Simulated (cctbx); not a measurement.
# Absolute structure of CeCdCu2Te4

Space group I-42m (no. 121), a = 6.3310 Å, b = 6.3310 Å, c = 12.7950 Å, α = 90.00°, β = 90.00°, γ = 90.00°.

```csv
atom,mult.,x,y,z,Ueq (Å²)
Ce1,2,1/2,1/2,0,0.0116
Te1,8,0.2472,0.2472,0.3570,0.0146
Cd1,2,0,0,0,0.0149
Cu1,4,1/2,0,1/4,0.0151
```

The model was made for the exercise: a known structure type with other elements put in, its volume estimated, not relaxed; displacement parameters are assumed.

Data sets are simulated with cctbx and refined with Bijvoet mates kept apart; Flack x is then fitted as the share of an inverted twin with the atoms fixed, Hooft y from the Bijvoet differences. The group is acentric but holds improper operations, so there is an absolute structure (orientation) and no hand.

Untwinned crystal. What Flack and Hooft values should come out?

```
  λ (Å)  extinction (unmodelled)  d min (Å)  top counts  error (%)     model      R1  Flack x  s.u.  Hooft y   s.u.  pairs
0.71073                        0       0.77       40000          6  as given  0.0191    -0.07  0.08   -0.041  0.077    133
0.71073                        0       0.77       40000          6  inverted  0.0220     1.09  0.08    1.054  0.080    133
1.54184                      0.1       0.83       20000          3  as given  0.0107   -0.019  0.01   -0.004  0.011    103
```

With Mo Kα, x is within 3 s.u. of 0, so the absolute structure is right, though an s.u. above 0.04 can't exclude a small twin share. With Cu Kα, x is within 3 s.u. of 0, so the absolute structure is right. Inverting the model turns x into about 1 − x.

A further crystal gives:

```csv
λ (Å),extinction (unmodelled),d min (Å),top counts,error (%),model,R1,Flack x,s.u.,Hooft y,s.u.,pairs
0.71073,0,0.6,40000,1.5,as given,0.0163,0.82,0.05,0.835,0.035,284
```

**Question.** What is it?

It was simulated as an inversion twin with a fraction 0.8 of the inverted domain. Flack x is over 3 s.u. from both 0 and 1 and reads that fraction.

Measured cost of this study's runs, whether or not they are used above (cctbx, CeCdCu2Te4), all on 1 thread of Arm Neoverse V2, shared host:

| run | runs | wall time |
| --- | --- | --- |
| simulated reflections | 3 | 0.24 to 0.29 s each |
| refinement | 3 | 0.4 to 0.44 s each |
| refinement (altered settings) | 1 | 0.39 s |

[Logs are printed without paths, hosts, clocks, repeated set-up lines and the standing remarks that a program may print on its own settings, such as how far it seeks lower states.]
